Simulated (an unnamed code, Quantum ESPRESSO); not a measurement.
# Hf2NS2 MXene, 1 layer: capacitance across a vacuum gap, part 3 of 5

How does the Fermi level of Hf2NS2 MXene, 1 layer move as charge is added against a counter-electrode?

Quantum ESPRESSO 7.5; plane-wave DFT, LDA, GBRV ultrasoft pseudopotentials; geometry by the unnamed code with PAW datasets.

So far. Step 3 (Ground state: charge -0.0269 e): Inside the slab this potential holds the local part of the pseudopotentials, which can be repulsive at the nuclei; only its value in the vacuum has a meaning of its own. Step 3 (Ground state: charge -0.0269 e): Gauss's law asks for a slope of 180.95 q/A = -0.483 eV/Å in the gap; the run gives -0.484.

## Step 4: SCF with pw.x: charge -0.0134 e

The charge is stepped; where the run before has converged, its density is the start.

File q1.in:

```
&control
  prefix = 'q1'
  outdir = './out'
  pseudo_dir = './pseudo'
  calculation = 'scf'
  tprnfor = .true.
/
&system
  ibrav = 0
  nat = 5
  ntyp = 3
  ecutwfc = 40
  ecutrho = 200
  occupations = 'smearing'
  smearing = 'fd'
  degauss = 0.004
  assume_isolated = 'esm'
  esm_bc = 'bc3'
  tot_charge = -0.0134
/
&electrons
  conv_thr = 1e-08
  mixing_beta = 0.4
  electron_maxstep = 120
  mixing_mode = 'local-TF'
  startingpot = 'file'
/
ATOMIC_SPECIES
  S   32.0600  s_lda_v1.4.uspp.F.UPF
  Hf  178.4900  hf_lda_v1.uspp.F.UPF
  N   14.0070  n_lda_v1.2.uspp.F.UPF
CELL_PARAMETERS angstrom
  3.41123591154135 0.00000000000000 0.00000000000000
  -1.70561795577067 2.95421695769657 -0.00000000000000
  0.00000000000000 -0.00000000000000 22.24844945020000
ATOMIC_POSITIONS crystal
  S   0.333333333333 0.666666666667 0.007414703576
  Hf  0.666666666667 0.333333333333 0.077306723476
  N   0.000000000000 -0.000000000000 0.134840855313
  Hf  0.333333333333 0.666666666667 0.192374995051
  S   0.666666666667 0.333333333333 0.262267011252
K_POINTS automatic
  24 24 1 0 0 0
```

Command:

```console
$ cp -r out/q0.save out/q1.save
$ OMP_NUM_THREADS=1 mpirun -n 4 pw.x -nk 4 -in q1.in > q1.out
```

What it wrote:

```text
[banner, memory and clock lines left out]
Program PWSCF v.7.5 starts
[...]
Message from routine setup:
[...]
number of electrons       =        41.01
     number of Kohn-Sham states=           25
     kinetic-energy cutoff     =      40.0000  Ry
     charge density cutoff     =     200.0000  Ry
[...]
number of k points=    61  Fermi-Dirac smearing, width (Ry)=  0.0040
[...]
Dense  grid:    72363 G-vectors     FFT dimensions: (  30,  30, 192)
[...]
The initial density is read from file :
[...]
negative rho (up, down):  2.199E-01 0.000E+00
     Starting wfcs are   38 randomized atomic wfcs
[...]
negative rho (up, down):  2.199E-01 0.000E+00
[...]
estimated scf accuracy    <       0.02510916 Ry
[...]
negative rho (up, down):  2.205E-01 0.000E+00
[...]
estimated scf accuracy    <       0.01760494 Ry
[...]
negative rho (up, down):  2.202E-01 0.000E+00
[...]
estimated scf accuracy    <       0.00075558 Ry
[...]
negative rho (up, down):  2.200E-01 0.000E+00
[...]
estimated scf accuracy    <       0.00296836 Ry
[...]
negative rho (up, down):  2.198E-01 0.000E+00
[...]
estimated scf accuracy    <       0.00088427 Ry
[...]
negative rho (up, down):  2.198E-01 0.000E+00
[...]
estimated scf accuracy    <       0.00011211 Ry
[...]
negative rho (up, down):  2.198E-01 0.000E+00
[...]
estimated scf accuracy    <       0.00009089 Ry
[...]
negative rho (up, down):  2.198E-01 0.000E+00
[...]
estimated scf accuracy    <       0.00019449 Ry
[...]
negative rho (up, down):  2.198E-01 0.000E+00
[...]
estimated scf accuracy    <       0.00009792 Ry
[...]
negative rho (up, down):  2.198E-01 0.000E+00
[...]
estimated scf accuracy    <       0.00006570 Ry
[...]
negative rho (up, down):  2.198E-01 0.000E+00
[...]
estimated scf accuracy    <       0.00000689 Ry
[...]
negative rho (up, down):  2.198E-01 0.000E+00
[...]
estimated scf accuracy    <       0.00000816 Ry
[...]
negative rho (up, down):  2.199E-01 0.000E+00
[...]
estimated scf accuracy    <       0.00000760 Ry
[...]
negative rho (up, down):  2.199E-01 0.000E+00
[...]
estimated scf accuracy    <       0.00004736 Ry
[...]
negative rho (up, down):  2.199E-01 0.000E+00
[...]
estimated scf accuracy    <       0.00001597 Ry
[...]
negative rho (up, down):  2.199E-01 0.000E+00
[...]
estimated scf accuracy    <       0.00001064 Ry
[...]
negative rho (up, down):  2.199E-01 0.000E+00
[...]
estimated scf accuracy    <       0.00001600 Ry
[...]
negative rho (up, down):  2.198E-01 0.000E+00
[...]
estimated scf accuracy    <       0.00000927 Ry
[...]
negative rho (up, down):  2.199E-01 0.000E+00
[...]
estimated scf accuracy    <       0.00000146 Ry
[...]
negative rho (up, down):  2.199E-01 0.000E+00
[...]
estimated scf accuracy    <       0.00001676 Ry
[...]
negative rho (up, down):  2.199E-01 0.000E+00
[...]
estimated scf accuracy    <       0.00000264 Ry
[...]
negative rho (up, down):  2.199E-01 0.000E+00
[...]
estimated scf accuracy    <       0.00000078 Ry
[...]
negative rho (up, down):  2.200E-01 0.000E+00
[...]
estimated scf accuracy    <       0.00000019 Ry
[...]
negative rho (up, down):  2.200E-01 0.000E+00
[...]
estimated scf accuracy    <       0.00000036 Ry
[...]
negative rho (up, down):  2.200E-01 0.000E+00
[...]
estimated scf accuracy    <       0.00000009 Ry
[...]
negative rho (up, down):  2.200E-01 0.000E+00
[...]
the Fermi energy is    -4.7827 ev
!    total energy              =    -386.10033138 Ry
     estimated scf accuracy    <          4.3E-09 Ry
     smearing contrib. (-TS)   =      -0.00086239 Ry
     internal energy E=F+TS    =    -386.09946900 Ry
[...]
one-electron contribution =  -15649.08657060 Ry
     hartree contribution      =    7817.74729906 Ry
     xc contribution           =    -172.84691268 Ry
     ewald contribution        =    7618.08671523 Ry
     convergence has been achieved in  26 iterations
     negative rho (up, down):  2.200E-01 0.000E+00
[...]
Total force =     0.033877     Total SCF correction =     0.000257
[...]
```

Hardware: 4 MPI ranks of Arm Neoverse V1, shared host.

Read from the output:

```
Fermi energy                                                   : -4.783 eV
vacuum line at the lower end of the cell, over the Fermi level : 5.843 eV
slope of the potential above                                   : -0.2408 eV/Å
vacuum line at the upper end of the cell, over the Fermi level : 4.783 eV
```

The electrode's potential over the Fermi level goes from 3.724 to 4.783 eV, the far face's from 5.847 to 5.843 eV.

## Step 5: SCF with pw.x

q2.in, as its differences from the input of step 4:

```diff
@@ -1,3 +1,3 @@
 &control
-  prefix = 'q1'
+  prefix = 'q2'
   outdir = './out'
@@ -18,3 +18,3 @@
   esm_bc = 'bc3'
-  tot_charge = -0.0134
+  tot_charge = 0.0
 /
```

Command:

```console
$ cp -r out/q1.save out/q2.save
$ OMP_NUM_THREADS=1 mpirun -n 4 pw.x -nk 4 -in q2.in > q2.out
```

What it wrote:

```text
[banner, memory and clock lines left out]
Program PWSCF v.7.5 starts
[...]
Message from routine setup:
[...]
number of electrons       =        41.00
     number of Kohn-Sham states=           25
     kinetic-energy cutoff     =      40.0000  Ry
     charge density cutoff     =     200.0000  Ry
[...]
number of k points=    61  Fermi-Dirac smearing, width (Ry)=  0.0040
[...]
Dense  grid:    72363 G-vectors     FFT dimensions: (  30,  30, 192)
[...]
The initial density is read from file :
[...]
negative rho (up, down):  2.199E-01 0.000E+00
     Starting wfcs are   38 randomized atomic wfcs
[...]
negative rho (up, down):  2.200E-01 0.000E+00
[...]
estimated scf accuracy    <       0.02472256 Ry
[...]
negative rho (up, down):  2.206E-01 0.000E+00
[...]
estimated scf accuracy    <       0.01739262 Ry
[...]
negative rho (up, down):  2.202E-01 0.000E+00
[...]
estimated scf accuracy    <       0.00074891 Ry
[...]
negative rho (up, down):  2.200E-01 0.000E+00
[...]
estimated scf accuracy    <       0.00287396 Ry
[...]
negative rho (up, down):  2.198E-01 0.000E+00
[...]
estimated scf accuracy    <       0.00084214 Ry
[...]
negative rho (up, down):  2.198E-01 0.000E+00
[...]
estimated scf accuracy    <       0.00008180 Ry
[...]
negative rho (up, down):  2.198E-01 0.000E+00
[...]
estimated scf accuracy    <       0.00011356 Ry
[...]
negative rho (up, down):  2.198E-01 0.000E+00
[...]
estimated scf accuracy    <       0.00023674 Ry
[...]
negative rho (up, down):  2.198E-01 0.000E+00
[...]
estimated scf accuracy    <       0.00011576 Ry
[...]
negative rho (up, down):  2.198E-01 0.000E+00
[...]
estimated scf accuracy    <       0.00005315 Ry
[...]
negative rho (up, down):  2.198E-01 0.000E+00
[...]
estimated scf accuracy    <       0.00001596 Ry
[...]
negative rho (up, down):  2.198E-01 0.000E+00
[...]
estimated scf accuracy    <       0.00002093 Ry
[...]
negative rho (up, down):  2.198E-01 0.000E+00
[...]
estimated scf accuracy    <       0.00001628 Ry
[...]
negative rho (up, down):  2.198E-01 0.000E+00
[...]
estimated scf accuracy    <       0.00003113 Ry
[...]
negative rho (up, down):  2.199E-01 0.000E+00
[...]
estimated scf accuracy    <       0.00000546 Ry
[...]
negative rho (up, down):  2.199E-01 0.000E+00
[...]
estimated scf accuracy    <       0.00003879 Ry
[...]
negative rho (up, down):  2.199E-01 0.000E+00
[...]
estimated scf accuracy    <       0.00002413 Ry
[...]
negative rho (up, down):  2.199E-01 0.000E+00
[...]
estimated scf accuracy    <       0.00000038 Ry
[...]
negative rho (up, down):  2.200E-01 0.000E+00
[...]
estimated scf accuracy    <       0.00000366 Ry
[...]
negative rho (up, down):  2.200E-01 0.000E+00
[...]
estimated scf accuracy    <       0.00000217 Ry
[...]
negative rho (up, down):  2.200E-01 0.000E+00
[...]
estimated scf accuracy    <       0.00000006 Ry
[...]
negative rho (up, down):  2.200E-01 0.000E+00
[...]
estimated scf accuracy    <       0.00000005 Ry
[...]
negative rho (up, down):  2.200E-01 0.000E+00
[...]
estimated scf accuracy    <       0.00000007 Ry
[...]
negative rho (up, down):  2.200E-01 0.000E+00
[...]
estimated scf accuracy    <       0.00000001 Ry
[...]
negative rho (up, down):  2.200E-01 0.000E+00
[...]
estimated scf accuracy    <       0.00000003 Ry
[...]
negative rho (up, down):  2.200E-01 0.000E+00
[...]
estimated scf accuracy    <       0.00000003 Ry
[...]
negative rho (up, down):  2.200E-01 0.000E+00
[...]
estimated scf accuracy    <       0.00000002 Ry
[...]
negative rho (up, down):  2.200E-01 0.000E+00
[...]
the Fermi energy is    -5.8394 ev
!    total energy              =    -386.09508823 Ry
     estimated scf accuracy    <          7.8E-09 Ry
     smearing contrib. (-TS)   =      -0.00086018 Ry
     internal energy E=F+TS    =    -386.09422805 Ry
[...]
one-electron contribution =  -15645.92609624 Ry
     hartree contribution      =    7814.58392955 Ry
     xc contribution           =    -172.83877658 Ry
     ewald contribution        =    7618.08671523 Ry
     convergence has been achieved in  28 iterations
     negative rho (up, down):  2.200E-01 0.000E+00
[...]
Total force =     0.034245     Total SCF correction =     0.000364
[...]
```

This step gave:

| Property | Result |
| --- | --- |
| Fermi energy | -5.839 eV |
| vacuum line at the lower end of the cell, over the Fermi level | 5.837 eV |
| slope of the potential above | 1.29e-4 eV/Å |
| vacuum line at the upper end of the cell, over the Fermi level | 5.839 eV |

The run needed 28 iterations to bring the estimated error under 1e-08 Ry.

The electrode's potential over the Fermi level goes from 4.783 to 5.839 eV, the far face's from 5.843 to 5.837 eV.

## Step 6: SCF with pw.x: charge 0.0134 e

q3.in, as its differences from the input of step 5:

```diff
@@ -1,3 +1,3 @@
 &control
-  prefix = 'q2'
+  prefix = 'q3'
   outdir = './out'
@@ -18,3 +18,3 @@
   esm_bc = 'bc3'
-  tot_charge = 0.0
+  tot_charge = 0.0134
 /
```

Command:

```console
$ cp -r out/q2.save out/q3.save
$ OMP_NUM_THREADS=1 mpirun -n 4 pw.x -nk 4 -in q3.in > q3.out
```

What it wrote:

```text
[banner, memory and clock lines left out]
Program PWSCF v.7.5 starts
[...]
Message from routine setup:
[...]
number of electrons       =        40.99
     number of Kohn-Sham states=           25
     kinetic-energy cutoff     =      40.0000  Ry
     charge density cutoff     =     200.0000  Ry
[...]
number of k points=    61  Fermi-Dirac smearing, width (Ry)=  0.0040
[...]
Dense  grid:    72363 G-vectors     FFT dimensions: (  30,  30, 192)
[...]
The initial density is read from file :
[...]
negative rho (up, down):  2.199E-01 0.000E+00
     Starting wfcs are   38 randomized atomic wfcs
[...]
negative rho (up, down):  2.200E-01 0.000E+00
[...]
estimated scf accuracy    <       0.02490415 Ry
[...]
negative rho (up, down):  2.206E-01 0.000E+00
[...]
estimated scf accuracy    <       0.01748626 Ry
[...]
negative rho (up, down):  2.203E-01 0.000E+00
[...]
estimated scf accuracy    <       0.00078334 Ry
[...]
negative rho (up, down):  2.200E-01 0.000E+00
[...]
estimated scf accuracy    <       0.00306659 Ry
[...]
negative rho (up, down):  2.198E-01 0.000E+00
[...]
estimated scf accuracy    <       0.00090886 Ry
[...]
negative rho (up, down):  2.198E-01 0.000E+00
[...]
estimated scf accuracy    <       0.00008513 Ry
[...]
negative rho (up, down):  2.198E-01 0.000E+00
[...]
estimated scf accuracy    <       0.00011532 Ry
[...]
negative rho (up, down):  2.198E-01 0.000E+00
[...]
estimated scf accuracy    <       0.00025368 Ry
[...]
negative rho (up, down):  2.198E-01 0.000E+00
[...]
estimated scf accuracy    <       0.00015174 Ry
[...]
negative rho (up, down):  2.198E-01 0.000E+00
[...]
estimated scf accuracy    <       0.00006939 Ry
[...]
negative rho (up, down):  2.199E-01 0.000E+00
[...]
estimated scf accuracy    <       0.00001268 Ry
[...]
negative rho (up, down):  2.198E-01 0.000E+00
[...]
estimated scf accuracy    <       0.00003242 Ry
[...]
negative rho (up, down):  2.198E-01 0.000E+00
[...]
estimated scf accuracy    <       0.00002113 Ry
[...]
negative rho (up, down):  2.198E-01 0.000E+00
[...]
estimated scf accuracy    <       0.00000153 Ry
[...]
negative rho (up, down):  2.199E-01 0.000E+00
[...]
estimated scf accuracy    <       0.00000342 Ry
[...]
negative rho (up, down):  2.199E-01 0.000E+00
[...]
estimated scf accuracy    <       0.00000096 Ry
[...]
negative rho (up, down):  2.200E-01 0.000E+00
[...]
estimated scf accuracy    <       0.00000606 Ry
[...]
negative rho (up, down):  2.200E-01 0.000E+00
[...]
estimated scf accuracy    <       0.00000374 Ry
[...]
negative rho (up, down):  2.200E-01 0.000E+00
[...]
estimated scf accuracy    <       0.00000171 Ry
[...]
negative rho (up, down):  2.200E-01 0.000E+00
[...]
estimated scf accuracy    <       0.00000160 Ry
[...]
negative rho (up, down):  2.200E-01 0.000E+00
[...]
estimated scf accuracy    <       0.00000042 Ry
[...]
negative rho (up, down):  2.200E-01 0.000E+00
[...]
estimated scf accuracy    <       0.00000129 Ry
[...]
negative rho (up, down):  2.200E-01 0.000E+00
[...]
estimated scf accuracy    <       0.00000109 Ry
[...]
negative rho (up, down):  2.200E-01 0.000E+00
[...]
estimated scf accuracy    <       0.00000120 Ry
[...]
negative rho (up, down):  2.200E-01 0.000E+00
[...]
estimated scf accuracy    <       0.00000122 Ry
[...]
negative rho (up, down):  2.200E-01 0.000E+00
[...]
estimated scf accuracy    <       0.00000111 Ry
[...]
negative rho (up, down):  2.200E-01 0.000E+00
[...]
estimated scf accuracy    <       0.00000149 Ry
[...]
negative rho (up, down):  2.200E-01 0.000E+00
[...]
estimated scf accuracy    <       0.00000038 Ry
[...]
negative rho (up, down):  2.200E-01 0.000E+00
[...]
estimated scf accuracy    <       0.00000001 Ry
[...]
negative rho (up, down):  2.200E-01 0.000E+00
[...]
estimated scf accuracy    <       0.00000003 Ry
[...]
negative rho (up, down):  2.200E-01 0.000E+00
[...]
estimated scf accuracy    <       0.00000001 Ry
[...]
negative rho (up, down):  2.200E-01 0.000E+00
[...]
the Fermi energy is    -6.9023 ev
!    total energy              =    -386.08880600 Ry
     estimated scf accuracy    <          4.2E-09 Ry
     smearing contrib. (-TS)   =      -0.00085589 Ry
     internal energy E=F+TS    =    -386.08795011 Ry
[...]
one-electron contribution =  -15642.76498879 Ry
     hartree contribution      =    7811.42088342 Ry
     xc contribution           =    -172.83055997 Ry
     ewald contribution        =    7618.08671523 Ry
     convergence has been achieved in  32 iterations
     negative rho (up, down):  2.200E-01 0.000E+00
[...]
Total force =     0.034697     Total SCF correction =     0.000224
[...]
```

Read from the output:

- Fermi energy: -6.902 eV
- vacuum line at the lower end of the cell, over the Fermi level: 5.839 eV
- slope of the potential above: 0.2411 eV/Å
- vacuum line at the upper end of the cell, over the Fermi level: 6.903 eV

The electrode's potential over the Fermi level goes from 5.839 to 6.903 eV, the far face's from 5.837 to 5.839 eV.

## Step 7: Self-consistent run: charge 0.0269 e

q4.in, as its differences from the input of step 6:

```diff
@@ -1,3 +1,3 @@
 &control
-  prefix = 'q3'
+  prefix = 'q4'
   outdir = './out'
@@ -18,3 +18,3 @@
   esm_bc = 'bc3'
-  tot_charge = 0.0134
+  tot_charge = 0.0269
 /
```

Command:

```console
$ cp -r out/q3.save out/q4.save
$ OMP_NUM_THREADS=1 mpirun -n 4 pw.x -nk 4 -in q4.in > q4.out
```

What it wrote:

```text
[banner, memory and clock lines left out]
Program PWSCF v.7.5 starts
[...]
Message from routine setup:
[...]
number of electrons       =        40.97
     number of Kohn-Sham states=           25
     kinetic-energy cutoff     =      40.0000  Ry
     charge density cutoff     =     200.0000  Ry
[...]
number of k points=    61  Fermi-Dirac smearing, width (Ry)=  0.0040
[...]
Dense  grid:    72363 G-vectors     FFT dimensions: (  30,  30, 192)
[...]
The initial density is read from file :
[...]
negative rho (up, down):  2.199E-01 0.000E+00
     Starting wfcs are   38 randomized atomic wfcs
[...]
negative rho (up, down):  2.200E-01 0.000E+00
[...]
estimated scf accuracy    <       0.02508139 Ry
[...]
negative rho (up, down):  2.206E-01 0.000E+00
[...]
estimated scf accuracy    <       0.01755316 Ry
[...]
negative rho (up, down):  2.203E-01 0.000E+00
[...]
estimated scf accuracy    <       0.00078866 Ry
[...]
negative rho (up, down):  2.200E-01 0.000E+00
[...]
estimated scf accuracy    <       0.00307920 Ry
[...]
negative rho (up, down):  2.198E-01 0.000E+00
[...]
estimated scf accuracy    <       0.00089763 Ry
[...]
negative rho (up, down):  2.198E-01 0.000E+00
[...]
estimated scf accuracy    <       0.00005948 Ry
[...]
negative rho (up, down):  2.198E-01 0.000E+00
[...]
estimated scf accuracy    <       0.00012161 Ry
[...]
negative rho (up, down):  2.198E-01 0.000E+00
[...]
estimated scf accuracy    <       0.00032384 Ry
[...]
negative rho (up, down):  2.198E-01 0.000E+00
[...]
estimated scf accuracy    <       0.00031117 Ry
[...]
negative rho (up, down):  2.198E-01 0.000E+00
[...]
estimated scf accuracy    <       0.00013800 Ry
[...]
negative rho (up, down):  2.198E-01 0.000E+00
[...]
estimated scf accuracy    <       0.00009008 Ry
[...]
negative rho (up, down):  2.199E-01 0.000E+00
[...]
estimated scf accuracy    <       0.00004417 Ry
[...]
negative rho (up, down):  2.199E-01 0.000E+00
[...]
estimated scf accuracy    <       0.00005483 Ry
[...]
negative rho (up, down):  2.199E-01 0.000E+00
[...]
estimated scf accuracy    <       0.00000492 Ry
[...]
negative rho (up, down):  2.199E-01 0.000E+00
[...]
estimated scf accuracy    <       0.00002377 Ry
[...]
negative rho (up, down):  2.199E-01 0.000E+00
[...]
estimated scf accuracy    <       0.00001770 Ry
[...]
negative rho (up, down):  2.199E-01 0.000E+00
[...]
estimated scf accuracy    <       0.00001060 Ry
[...]
negative rho (up, down):  2.199E-01 0.000E+00
[...]
estimated scf accuracy    <       0.00002379 Ry
[...]
negative rho (up, down):  2.199E-01 0.000E+00
[...]
estimated scf accuracy    <       0.00002047 Ry
[...]
negative rho (up, down):  2.199E-01 0.000E+00
[...]
estimated scf accuracy    <       0.00005661 Ry
[...]
negative rho (up, down):  2.199E-01 0.000E+00
[...]
estimated scf accuracy    <       0.00006215 Ry
[...]
negative rho (up, down):  2.199E-01 0.000E+00
[...]
estimated scf accuracy    <       0.00003335 Ry
[...]
negative rho (up, down):  2.199E-01 0.000E+00
[...]
estimated scf accuracy    <       0.00000569 Ry
[...]
negative rho (up, down):  2.199E-01 0.000E+00
[...]
estimated scf accuracy    <       0.00003275 Ry
[...]
negative rho (up, down):  2.200E-01 0.000E+00
[...]
estimated scf accuracy    <       0.00000156 Ry
[...]
negative rho (up, down):  2.200E-01 0.000E+00
[...]
estimated scf accuracy    <       0.00000034 Ry
[...]
negative rho (up, down):  2.200E-01 0.000E+00
[...]
estimated scf accuracy    <       0.00000070 Ry
[...]
negative rho (up, down):  2.200E-01 0.000E+00
[...]
estimated scf accuracy    <       0.00000038 Ry
[...]
negative rho (up, down):  2.200E-01 0.000E+00
[...]
estimated scf accuracy    <       0.00000004 Ry
[...]
negative rho (up, down):  2.200E-01 0.000E+00
[...]
the Fermi energy is    -7.9772 ev
!    total energy              =    -386.08141907 Ry
     estimated scf accuracy    <          8.5E-09 Ry
     smearing contrib. (-TS)   =      -0.00084930 Ry
     internal energy E=F+TS    =    -386.08056977 Ry
[...]
one-electron contribution =  -15639.54954847 Ry
     hartree contribution      =    7808.20444011 Ry
     xc contribution           =    -172.82217663 Ry
     ewald contribution        =    7618.08671523 Ry
     convergence has been achieved in  30 iterations
     negative rho (up, down):  2.200E-01 0.000E+00
[...]
Total force =     0.035096     Total SCF correction =     0.000227
[...]
```

Hardware: 4 MPI ranks.

Read from the output:

- Fermi energy: -7.977 eV
- vacuum line at the lower end of the cell, over the Fermi level: 5.834 eV
- slope of the potential above: 0.4838 eV/Å
- vacuum line at the upper end of the cell, over the Fermi level: 7.978 eV

The electrode's potential over the Fermi level goes from 6.903 to 7.978 eV, the far face's from 5.839 to 5.834 eV.

(Continued in part 4 of 5.)

[Logs are printed without paths, hosts, clocks, repeated set-up lines and the standing remarks that a program may print on its own settings, such as how far it seeks lower states.]

[Hosts, paths, dates, database ids (printed as entryN), source tags and the programs' standing remarks are cut or masked in the printed files.]

[Maps of the electrostatic potential energy from the unnamed code leave out the sawtooth potential of an applied field or a dipole correction, so their vacuum need not be flat; planar profiles and work functions include it.]
